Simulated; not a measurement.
## What other settings do to the phonons of MgH2 (model cell, started as CdI2 type)

Which inputs matter for the phonons of MgH2 (model cell, started as CdI2 type), and which break the run?

Method: DFT PBEsol, scalar-relativistic, plane waves, PAW.

Most raw output is cut from this account.

The structure was built from a prototype and need not be the compound's stable phase.

### Step 1. The structure

It takes space group P-3m1 (No. 164, trigonal). Conventional cell: a = 3.002 Å, b = 3.002 Å, c = 4.392 Å, α = 90.00°, β = 90.00°, γ = 120.00°. Mg has 6 H at 1.97 Å nearest. Nearest to H lie 3 Mg at 1.97 Å. Farther neighbours are not listed.

Structure file:

```cif
data_structure
_symmetry_space_group_name_H-M 'P-3m1'
_symmetry_Int_Tables_number 164
_cell_length_a 3.0023
_cell_length_b 3.0023
_cell_length_c 4.3922
_cell_angle_alpha 90.000
_cell_angle_beta 90.000
_cell_angle_gamma 120.000
_cell_volume 34.29
loop_
_atom_site_label
_atom_site_type_symbol
_atom_site_symmetry_multiplicity
_atom_site_Wyckoff_symbol
_atom_site_fract_x
_atom_site_fract_y
_atom_site_fract_z
_atom_site_occupancy
Mg1 Mg 1 a 0.00000 0.00000 0.00000 1
H1 H 2 d 0.33333 0.66667 0.21361 1
```

### Step 2. Zone-centre response

The cell comes from relaxations at this level that are not shown. The zone centre comes first: it holds the modes that light can see, as far as symmetry allows. The response to a homogeneous field gives the Born charges and the dielectric tensor, and its change with displacement the Raman tensors.

Contents of input.yaml:

```yaml
crystal:
  lattice:
    - [3.0022825744, 0.0, 0.0]
    - [-1.5011412872, 2.6000529788, 0.0]
    - [0.0, 0.0, 4.3922210858]
  atoms:
    - { symbol: Mg, position: [0.0, 0.0, 0.0] }
    - { symbol: H, position: [0.3333333333, 0.6666666667, 0.2136125854] }
    - { symbol: H, position: [0.6666666667, 0.3333333333, 0.7863874146] }
kpoints:
  mp_grid: { grid: [9, 9, 4] }
hamiltonian:
  xc: pbesol
scf:
  occupations: { method: fixed }
output:
  eigenvalues: true
phonons:
  method: dfpt
  dielectric: true
  rigid_motions: translations
  raman: true
```

Command:

```console
dft run input.yaml --threads 4 --pin off --max-ram 7168MiB --backend cpu --events-out ev --progress --plain --runs-dir out
```

Run time: 2.2 min. Hardware: 4 threads of Arm Neoverse V2, shared host; peak memory 2.1 GiB; 8.8 min of CPU time.

A gap read on the k-mesh alone can miss the band edges.

This step gave:

| Property | Result |
| --- | --- |
| gap on the k-mesh | 3.915 eV |
| volume per atom | 11.43 Å³ |
| sum-rule residual before enforcement | 8.09e-6 eV/Å² |
| miss of the charge sum rule | 0.001137 e |
| estimated error of the dielectric tensor | 0.009318 |
| estimated error of the Born charges | 0.01138 e |
| point group | -3m |
| highest optical mode at the zone centre (no LO-TO term) | 1078 cm⁻¹ |
| lowest optical zone-centre mode | 834.2 cm⁻¹ |
| mean high-frequency dielectric constant | 3.676 |
| largest Born charge (third of the trace) | 1.682 e |
| mean static dielectric constant | 6.961 |
| top of the zone-centre spectrum with the field | 1198 cm⁻¹ |

Without the LO-TO term. Patterns of degenerate modes are one choice out of their space. The modes at Γ (shares of kinetic energy by element, %):

```
mode  frequency (cm⁻¹)  symmetry  Mg %  H %
   1               0.0  acoustic    92    8
   2               0.0  acoustic    92    8
   3               0.0  acoustic    92    8
   4             834.2        Eu     8   92
   5             834.2        Eu     8   92
   6             840.6       A2u     8   92
   7            1023.1       A1g     0  100
   8            1077.9        Eg     0  100
   9            1077.9        Eg     0  100
```

Displacements in mode 4 (834.2 cm⁻¹), the largest set to 1:
```
Mg1  0.00 -0.08  0.00
H2   0.00  1.00  0.00
H3   0.00  1.00  0.00
```

Displacements in mode 8 (1077.9 cm⁻¹), the largest set to 1:
```
Mg1  0.00  0.00  0.00
H2   0.00 -1.00  0.00
H3   0.00  1.00  0.00
```

Before it was imposed, the acoustic sum rule was missed by 8.1e-6 eV/Å² and the charge sum rule by 0.0011 e. Small misses are needed for a sound result but don't prove that mesh and cutoff are converged. The lowest optical mode is real, 834 cm⁻¹.

The log warns of the k mesh: “the force constants stand on the 9×9×4 k-mesh, whose period is 12.09 times the interband length at k = (0.0000, 0.0000, 0.0000), direct gap 5.803 eV, under 14: take them and everything formed from them as unconverged”.

### Step 3. Phonons on a q mesh

Stability and thermal properties need the whole zone. Linear response on a 3×3×2 q mesh gives force constants as far as a supercell of that size would, and the tensors from the zone-centre run are typed in so that the long-range dipole term is interpolated apart.

input.yaml, the sections that differ from step 2:

```yaml
phonons:
  method: dfpt
  qmesh: [3, 3, 2]
  temperatures: { t_max: 1000, t_step: 50 }
  qpath:
    path:
      - [[0.0, 0.0, 0.0], [0.5, 0.0, 0.0], [0.33333333, 0.33333333, 0.0], [0.0, 0.0, 0.0], [0.0, 0.0, 0.5], [0.5, 0.0, 0.5], [0.33333333, 0.33333333, 0.5], [0.0, 0.0, 0.5]]
      - [[0.5, 0.0, 0.5], [0.5, 0.0, 0.0]]
      - [[0.33333333, 0.33333333, 0.5], [0.33333333, 0.33333333, 0.0]]
    npoints: 10
  non_analytic_term:
    high_frequency_dielectric_tensor: [[3.9551, 0.0, 0.0], [0.0, 3.9551, 0.0], [0.0, 0.0, 3.1179]]
    born_effective_charges:
      - { species: Mg, tensor: [[1.9482, 0.0, 0.0], [0.0, 1.9482, 0.0], [0.0, 0.0, 1.1509]] }
      - { species: H, tensor: [[-0.9741, 0.0, 0.0], [0.0, -0.9741, 0.0], [0.0, 0.0, -0.5754]] }
      - { species: H, tensor: [[-0.9741, 0.0, 0.0], [0.0, -0.9741, 0.0], [0.0, 0.0, -0.5754]] }
    source: "zone-centre run at this cell"
# crystal, kpoints, hamiltonian, scf, output: as in step 2
```

Run time: 18 s. Hardware: 4 threads; peak memory 0.46 GiB.

Numbers from this step:

| Property | Result |
| --- | --- |
| sum-rule residual before enforcement | 5.96e-6 eV/Å² |
| lowest frequency on the path | 0 cm⁻¹ |
| highest frequency on the path or at a solved wavevector | 1205 cm⁻¹ |
| mean frequency | 728.8 cm⁻¹ |
| Debye temperature (second moment) | 1536 K |
| logarithmic mean frequency | 556.4 cm⁻¹ |
| lowest mode on the q mesh (acoustic modes at Γ apart) | 34 cm⁻¹ |
| zero-point energy per atom | 135.6 meV |
| heat capacity at 300 K | 11.06 J/(mol atoms K) |
| vibrational entropy at 300 K | 10.93 J/(mol atoms K) |
| edges of the widest gap between branches, on path and mesh | 380.7, 780.5 cm⁻¹ |

Frequencies (cm⁻¹) solved at each irreducible wavevector; negative means imaginary. Frequencies by wavevector, by row:

```
q in reciprocal lattice units  star  mode 1  mode 2  mode 3  mode 4  mode 5  mode 6  mode 7  mode 8  mode 9
                        0 0 0     1       0       0       0   834.2   834.2   840.6    1023    1078    1078
                     0 0 -0.5     1      34      34    60.6   848.7   848.7    1015    1029    1070    1070
                   0 0.3333 0     6      93   199.5   334.6   784.2   827.1   951.4    1092    1098    1192
                0 0.3333 -0.5     6   121.9   199.1   333.4   802.8   845.4   897.4    1086    1111    1164
              0.3333 0.3333 0     2      95   332.3   332.3   834.6   834.6   950.9    1089    1089    1192
           0.3333 0.3333 -0.5     2   130.8   330.9   330.9   783.3   783.3   972.7    1101    1101    1175
```

Symmetry leaves 6 wavevectors to solve. The lowest mode among them, the acoustic zeros apart, lies at q = (0, 0, -0.5) and is real, 34.0 cm⁻¹.

### Step 4. Test: SCF threshold 0.001 eV

The change under test: SCF threshold 0.001 eV. Left out, the threshold of a response run is 1e-10 eV or tighter, since second derivatives need a tighter ground state than energies do; the typed value is looser. Against the base run the input also has a 2×2×2 q mesh, its own field response in place of the typed tensors, a 10×10×4 k mesh and a cap on SCF iterations.

input.yaml, the sections that differ from step 3:

```yaml
kpoints:
  mp_grid: { grid: [10, 10, 4] }
scf:
  occupations: { method: fixed }
  max_iter: 90
  convergence: { dr2_threshold: 0.001 }
phonons:
  method: dfpt
  dielectric: true
  rigid_motions: translations
  qmesh: [2, 2, 2]
  temperatures: { t_max: 1000, t_step: 50 }
  qpath:
    path:
      - [[0.0, 0.0, 0.0], [0.5, 0.0, 0.0], [0.33333333, 0.33333333, 0.0], [0.0, 0.0, 0.0], [0.0, 0.0, 0.5], [0.5, 0.0, 0.5], [0.33333333, 0.33333333, 0.5], [0.0, 0.0, 0.5]]
      - [[0.5, 0.0, 0.5], [0.5, 0.0, 0.0]]
      - [[0.33333333, 0.33333333, 0.5], [0.33333333, 0.33333333, 0.0]]
    npoints: 10
# crystal, hamiltonian, output: as in step 3
```

Run time: 16 s. Hardware: 4 threads; peak memory 0.49 GiB.

This step gave:

```yaml
gap_on_the_k_mesh: 3.930 eV
sum_rule_residual_before_enforcement: 0.007537 eV/Å²
miss_of_the_charge_sum_rule: 3.49e-4 e
estimated_error_of_the_dielectric_tensor: 0.009879
estimated_error_of_the_born_charges: 0.02084 e
highest_frequency_on_the_path_or_at_a_solved_wavevector: 1201 cm⁻¹
mean_frequency: 730.1 cm⁻¹
lowest_mode_on_the_q_mesh_acoustic_modes_at_gamma_apart: 34.02 cm⁻¹
edges_of_the_widest_gap_between_branches_on_path_and_mesh: 388.3, 818.4 cm⁻¹
```

Frequencies (cm⁻¹) solved at each irreducible wavevector; negative means imaginary. Frequencies by wavevector, by row:

```
q in reciprocal lattice units  star  mode 1  mode 2  mode 3  mode 4  mode 5  mode 6  mode 7  mode 8  mode 9
                        0 0 0     1       0       0       0   834.2   834.2   840.5    1023    1078    1078
                     0 0 -0.5     1      34      34    60.6   848.7   848.7    1014    1029    1070    1070
                     0 -0.5 0     3   104.7     229   388.3   822.3   829.4   893.1    1104    1109    1188
                  0 -0.5 -0.5     3   139.4   227.5   386.9   835.1   839.7   843.9    1096    1120    1176
```

Without the LO-TO term. Patterns of degenerate modes are one choice out of their space. The modes at Γ (shares of kinetic energy by element, %):

```
mode  frequency (cm⁻¹)  symmetry  Mg %  H %
   1               0.0  acoustic    92    8
   2               0.0  acoustic    92    8
   3               0.0  acoustic    92    8
   4             834.2        Eu     8   92
   5             834.2        Eu     8   92
   6             840.5       A2u     8   92
   7            1023.0       A1g     0  100
   8            1077.9        Eg     0  100
   9            1077.9        Eg     0  100
```

With SCF threshold 0.001 eV the modes at Γ move by up to 0.1 cm⁻¹. The program converged the ground state far past the typed threshold, as a response run does, so the frequencies hardly move; the sum-rule residuals can still show it.

The log warns of the k mesh: “the force constants stand on the 10×10×4 k-mesh, whose period is 12.09 times the interband length at k = (0.0000, 0.0000, 0.0000), direct gap 5.803 eV, under 14: take them and everything formed from them as unconverged”.

### Step 5. Test: Fermi-Dirac smearing 0.025 eV

The change under test: Fermi-Dirac smearing 0.025 eV. Smearing changes how the states near the Fermi level or the gap screen a displacement. Against the base run the input also has a 2×2×2 q mesh, no typed dielectric and Born tensors and a 10×10×4 k mesh.

input.yaml: that of step 4 with these lines changed.

```diff
@@ -14,5 +14,3 @@
 scf:
-  occupations: { method: fixed }
-  max_iter: 90
-  convergence: { dr2_threshold: 0.001 }
+  occupations: { method: fermi_dirac, width: 0.025 }
 output:
@@ -21,4 +19,2 @@
   method: dfpt
-  dielectric: true
-  rigid_motions: translations
   qmesh: [2, 2, 2]
```

It took 18 s on 4 threads; peak memory 0.51 GiB.

Numbers from this step:

| Property | Result |
| --- | --- |
| sum-rule residual before enforcement | 1.26e-5 eV/Å² |
| miss of the charge sum rule | 3.05e-4 e |
| estimated error of the dielectric tensor | 0.009850 |
| estimated error of the Born charges | 0.01094 e |
| lowest mode on the q mesh (acoustic modes at Γ apart) | 34.04 cm⁻¹ |

Frequencies (cm⁻¹) solved at each irreducible wavevector; negative means imaginary. Frequencies by wavevector, by row:

```
q in reciprocal lattice units  star  mode 1  mode 2  mode 3  mode 4  mode 5  mode 6  mode 7  mode 8  mode 9
                        0 0 0     1       0       0       0   834.2   834.2   840.6    1023    1078    1078
                     0 0 -0.5     1      34      34    60.6   848.7   848.7    1015    1029    1070    1070
                     0 -0.5 0     3   104.7     229   388.3   822.3   829.4   893.1    1104    1109    1188
                  0 -0.5 -0.5     3   139.4   227.5   386.9   835.2   839.8   843.9    1096    1120    1176
```

Without the LO-TO term. Patterns of degenerate modes are one choice out of their space. The modes at Γ (shares of kinetic energy by element, %):

```
mode  frequency (cm⁻¹)  symmetry  Mg %  H %
   1               0.0  acoustic    92    8
   2               0.0  acoustic    92    8
   3               0.0  acoustic    92    8
   4             834.2        Eu     8   92
   5             834.2        Eu     8   92
   6             840.6       A2u     8   92
   7            1023.0       A1g     0  100
   8            1077.9        Eg     0  100
   9            1077.9        Eg     0  100
```

With Fermi-Dirac smearing 0.025 eV the modes at Γ move by up to 0.1 cm⁻¹. The gap is many times the width, so the smearing changes the occupations by next to nothing.

### Step 6. Test: a typed displacement of 0.03 Å

The change under test: a typed displacement of 0.03 Å. A short step drowns in force noise and a long one picks up anharmonic terms. Against the base run the input also has finite displacements, to which this key belongs, in place of linear response, in a 2×2×2 supercell, no typed dielectric and Born tensors and a 10×10×4 k mesh.

input.yaml: that of step 5 with these lines changed.

```diff
@@ -14,3 +14,3 @@
 scf:
-  occupations: { method: fermi_dirac, width: 0.025 }
+  occupations: { method: fixed }
 output:
@@ -18,4 +18,4 @@
 phonons:
-  method: dfpt
-  qmesh: [2, 2, 2]
+  method: fd
+  supercell: [2, 2, 2]
   temperatures: { t_max: 1000, t_step: 50 }
@@ -27 +27,2 @@
     npoints: 10
+  amplitude: 0.03
```

Elapsed: 20 s, on 4 threads; peak memory 0.93 GiB; 77 s of CPU time.

This step gave:

```yaml
atoms_in_the_supercell: 24
sum_rule_residual_before_enforcement: 7.31e-4 eV/Å²
highest_frequency_on_the_path_or_at_a_solved_wavevector: 1202 cm⁻¹
mean_frequency: 730.8 cm⁻¹
highest_optical_mode_at_the_zone_centre_no_lo_to_term: 1079 cm⁻¹
lowest_optical_zone_centre_mode: 835.5 cm⁻¹
top_of_the_zone_centre_spectrum_with_the_field: 1199 cm⁻¹
```

Without the LO-TO term. Patterns of degenerate modes are one choice out of their space. The modes at Γ (shares of kinetic energy by element, %):

```
mode  frequency (cm⁻¹)  symmetry  Mg %  H %
   1               0.0  acoustic    92    8
   2               0.0  acoustic    92    8
   3               0.0  acoustic    92    8
   4             835.5        Eu     8   92
   5             835.5        Eu     8   92
   6             841.5       A2u     8   92
   7            1023.7       A1g     0  100
   8            1078.8        Eg     0  100
   9            1078.8        Eg     0  100
```

With finite displacements and a typed displacement of 0.03 Å in place of linear response, the modes at Γ move by up to 1.3 cm⁻¹.

### Step 7. Results

| Item | Value |
| --- | --- |
| highest optical mode at the zone centre (no LO-TO term), base | 1078 cm⁻¹ |
| lowest optical zone-centre mode, base | 834 cm⁻¹ |
| highest optical mode at the zone centre (no LO-TO term), SCF threshold 0.001 eV | 1078 cm⁻¹ |
| lowest optical zone-centre mode, SCF threshold 0.001 eV | 834 cm⁻¹ |
| highest optical mode at the zone centre (no LO-TO term), Fermi-Dirac smearing 0.025 eV | 1078 cm⁻¹ |
| lowest optical zone-centre mode, Fermi-Dirac smearing 0.025 eV | 834 cm⁻¹ |
| highest optical mode at the zone centre (no LO-TO term), a typed displacement of 0.03 Å | 1079 cm⁻¹ |
| lowest optical zone-centre mode, a typed displacement of 0.03 Å | 836 cm⁻¹ |

What this shows: Of the tests that ran, the largest move (1.3 cm⁻¹) comes with a typed displacement of 0.03 Å. With SCF threshold 0.001 eV the modes at Γ move by up to 0.1 cm⁻¹. The program converged the ground state far past the typed threshold, as a response run does, so the frequencies hardly move; the sum-rule residuals can still show it. With Fermi-Dirac smearing 0.025 eV the modes at Γ move by up to 0.1 cm⁻¹. The gap is many times the width, so the smearing changes the occupations by next to nothing. With finite displacements and a typed displacement of 0.03 Å in place of linear response, the modes at Γ move by up to 1.3 cm⁻¹. With the field response the log warns that the k mesh is coarse for the force constants too, so the frequencies may not be converged. The q mesh stands for a supercell only 8.8 Å across, so branches between the solved wavevectors are rough. The program warns that the interpolation holds no quadrupole term, so branches close to Γ can be off in this crystal. The starting cell was built on a prototype and not taken from a measurement, so the phase need not exist. These are harmonic frequencies at zero temperature: anharmonic shifts, linewidths and thermal expansion are left out.

[Logs are printed without paths, hosts, clocks, repeated set-up lines and the standing remarks that a program may print on its own settings, such as how far it seeks lower states.]

[Hosts, paths, dates, database ids (printed as entryN), source tags and the programs' standing remarks are cut or masked in the printed files.]
